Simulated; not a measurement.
# Simulated STM of Rh(100)-(2x1)-Pb surface alloy, part 3 of 3

What would an STM show on Rh(100)-(2x1)-Pb surface alloy at several biases?

Plane-wave DFT, PBE, built-in PAW (the session's first sound run).

So far, work function, upper face (eV): step 2 (relaxation) 4.04.

## 3. Band densities for the images (continued)

Level of this step: plane-wave DFT, PBE, built-in PAW; Tersoff-Hamann images.

Band density in the ca plane at fractional y = 0.000, with atoms of Rh and Pb within 0.2 Å of it.

Ten steps, logarithmic in the rise over the least value, from '0' (0.0 Å⁻³) to '9' (2.4 Å⁻³), each cell a mean:
```
00112212467875311136898753100000000000000000
01122222246653211124677532100000000000000000
01123322123431122212354321100000000000000000
01223322112321122221223221100000000000000000
01123321134543222221111222100000000000000000
00122221357765311111112212110000000000000000
00112212478886311111112221210000000000000000
00122211478876311111112212110000000000000000
01122321246654222211111222110000000000000000
01123322123432222221122222100000000000000000
01223322112321122211233321100000000000000000
01123322234542122223566432100000000000000000
00122222356764211135788642100000000000000000
00112112478886310147999853100000000000000000
```
Columns run along c (16.0 Å, from fractional 0.28 to 0.97 of the cell), rows up along a (5.4 Å). Atoms in or near the plane, at fractional coordinates: Rh at (0.45, 0.00), Rh at (0.45, 0.50), Rh at (0.62, 0.00), Pb at (0.64, 0.50).

By hand: a state at energy E under a flat barrier decays with κ = 0.512 √(barrier in eV) Å⁻¹. For the window at +0.3 V the mean barrier is 4.06 − (+0.15) = 3.91 eV, so κ = 1.01 Å⁻¹ for states at the zone centre; the fit gives 1.12 Å⁻¹. It is larger, as for states with momentum along the surface, which decay faster.

Over the biases and setpoints the corrugation runs from 0.10 to 0.58 Å.

## 4. The same run with other settings

A run with a changed input: it repeats the earlier run that gave the images with kpoints.mp_grid.grid from [12, 22, 1] to [3, 6, 1]; its output block differs too.

input.yaml reads:

```yaml
crystal:
  lattice:
    - [5.374011537, 0.0, 0.0]
    - [0.0, 2.6870057685, 0.0]
    - [0.0, 0.0, 23.064]
  atoms:
    - { symbol: Rh, position: [0.25, 0.5, 0.3685397156] }
    - { symbol: Rh, position: [0.75, 0.5, 0.3685397156] }
    - { symbol: Rh, position: [0.0, 0.0, 0.4509191814] }
    - { symbol: Rh, position: [0.5, 0.0, 0.4509191814] }
    - { symbol: Rh, position: [0.25207565, 0.5, 0.5336030681] }
    - { symbol: Rh, position: [0.74792435, 0.5, 0.5336030681] }
    - { symbol: Rh, position: [0.0, 0.0, 0.6156158216] }
    - { symbol: Pb, position: [0.5, 0.0, 0.6404794686] }
kpoints:
  mp_grid: { grid: [3, 6, 1] }
hamiltonian:
  xc: pbe
scf:
  occupations: { method: fermi_dirac, width: 0.05 }
  convergence: { dr2_threshold: 1.0e-09 }
  n_extra_bands: 18
efield:
  axis: 3
  dipole_correction: true
  ramp_position: 0.97
  ramp_width: 0.06
output:
  band_densities: [{ e_range: [-1.0, 0] }, { e_range: [0, 1.0] }]
  write_potential: true
  write_density: true
  volumetric_format: npy
```

Started as:

```
> dft run input.yaml --threads 2 --pin off --max-ram 3072MiB --backend cpu --events-out ev --progress --plain --runs-dir out
```

Numbers of over 12 decimals in the logs are rounded to 6 here.

The log of the run:

```text
[...]
Crystal: 8 atoms, lattice volume = 333.044 Å³
Basis set: ecut = 420 eV, 6525 PW (Γ)
Bands: 85, of which v1, the nominal top of the filled ones, is band 67 counted from 1 (66 counted from 0)
Symmetry: 4 space group operations
[...]
k-points: 8 of 18
[...]
SCF iter   1: F=—  HF=-56722.939529 eV  |F-HF|=—  |Δ(HF+E_count)|=         —  Δρ=1.28e-2  dr2=5.47e0  ethr=1.77e-3  p=0.111 e·Å  D=6.01e-2 V/Å  ΔV_dip=-1.39 eV  dr2_dipole=1.93e0  V_vac-E_F(+/−)=3.44/4.82 eV  ⟨swp⟩=8.6  Hψ=3280  notcnv=0  defer=20
[...]
SCF iter  13: F=-56722.834658 eV  HF=-56722.834658 eV  |F-HF|=3.03e-9  |Δ(HF+E_count)|=   1.36e-8  Δρ=3.62e-7  dr2=8.55e-10  ethr=1.00e-12  p=0.081 e·Å  D=4.40e-2 V/Å  ΔV_dip=-1.01 eV  dr2_dipole=1.63e-11  V_vac-E_F(+/−)=4.00/5.02 eV  ⟨swp⟩=14.6  Hψ=2569  notcnv=0
SCF 1 converged in 13 iterations: F = -56722.834658 eV  dr2 = 8.55e-10
[...]
SCF converged after 13 iterations
Free energy (F): -56722.834658 eV
[...]
Internal energy: -56722.734527 eV  (E = F + TS)
E sigma→0 (E₀):  -56722.784592 eV
Entropy (-TS):   -0.100131 eV (-12.516 meV/atom)
Fermi energy:    4.607326 eV
Dipole field:    D = 0.044007 V/Å  (p = 0.080997 e·Å, saw-weighted, corrected)
Work function:   Φ+ = 4.0017 eV   Φ− = 5.0167 eV
[...]
--- Band table (eV; the first three rows and the last of 8) ---
  k-point 0: bands = [... 63 lower, 4.0012, 4.4382, 4.4651, 4.7950, 4.8563, 5.0963, 5.1095, 5.2266, ... 14 higher]
  k-point 1: bands = [... 63 lower, 4.0188, 4.1041, 4.2856, 4.3704, 4.5826, 4.8989, 5.1238, 5.3466, ... 14 higher]
  k-point 2: bands = [... 63 lower, 4.1602, 4.5535, 4.6548, 4.6964, 4.9997, 5.0102, 5.0970, 5.4672, ... 14 higher]
  k-point 7: bands = [... 63 lower, 4.6887, 4.6955, 4.7724, 4.9194, 5.1062, 5.2054, 5.4593, 7.3419, ... 14 higher]
--- Band densities, each state counted as filled ---
  window                                       electrons  max residual (eV)  cut levels
  e_range: [-1, 0]                             13.555556             3.2e-6           0
  e_range: [0, 1]                              11.000000             4.7e-4           0
```

Elapsed: 16 s, on 2 threads of AMD EPYC 7R43, shared host; peak memory 0.78 GiB; 31 s of CPU time.

```tsv
quantity	this run	earlier run	difference
work function, upper face (eV)	4.002	4.056	-0.055
work function, lower face (eV)	5.017	5.015	0.0019
dipole along the normal (e·Å)	0.08100	0.07648	0.0045
decay constant at -1 V (Å⁻¹)	1.185	1.172	0.013
corrugation at -1 V, setpoint from 3.5 Å (Å)	0.1009	0.1016	-7.3e-4
decay constant at +1 V (Å⁻¹)	0.9864	1.036	-0.049
corrugation at +1 V, setpoint from 3.5 Å (Å)	0.4786	0.4778	8.5e-4
```

What moves beyond 0.01 in its unit (for the dipole 0.5 % and 5e-5 e·Å, for corrugations under 0.1 Å a tenth of their size): dipole along the normal (+0.00452 e·Å), work function, upper face (-0.0547 eV), decay constant at +1 V (-0.0492 Å⁻¹) and decay constant at -1 V (+0.0134 Å⁻¹).

The change shows in the results, which are not taken further.

## 5. Summary of results

| Property | Result |
| --- | --- |
| work function | 4.06 eV |
| filled states, sample bias -0.3 V, setpoint the mean density at 3.5 Å | corrugation 0.54 Å, highest over Pb |
| filled states, sample bias -1 V, setpoint the mean density at 3.5 Å | corrugation 0.10 Å, highest over Pb |
| filled states, sample bias -2 V, setpoint the mean density at 3.5 Å | corrugation 0.14 Å, highest over Pb |
| empty states, sample bias +0.3 V, setpoint the mean density at 3.5 Å | corrugation 0.41 Å, highest over Pb |
| empty states, sample bias +1 V, setpoint the mean density at 3.5 Å | corrugation 0.48 Å, highest over Pb |
| empty states, sample bias +2 V, setpoint the mean density at 3.5 Å | corrugation 0.58 Å, highest over Pb |

The bright spots lie over Pb in the filled states and over Pb in the empty states, with corrugations from 0.10 to 0.58 Å. Between 3 and 5 Å the density falls as exp(−2κz) with κ from 0.93 to 1.20 Å⁻¹, so the current drops by a factor of 6.5 to 11 per ångström. The Tersoff-Hamann model takes an s-wave tip and leaves out forces between tip and sample. The in-plane cell was held at the value typed in, not relaxed. Spin-orbit coupling is left out, which matters for the bands of elements this heavy.

[Logs are printed without paths, hosts, clocks, repeated set-up lines and the standing remarks that a program may print on its own settings, such as how far it seeks lower states.]

[Hosts, paths, dates, database ids (printed as entryN), source tags and the programs' standing remarks are cut or masked in the printed files.]
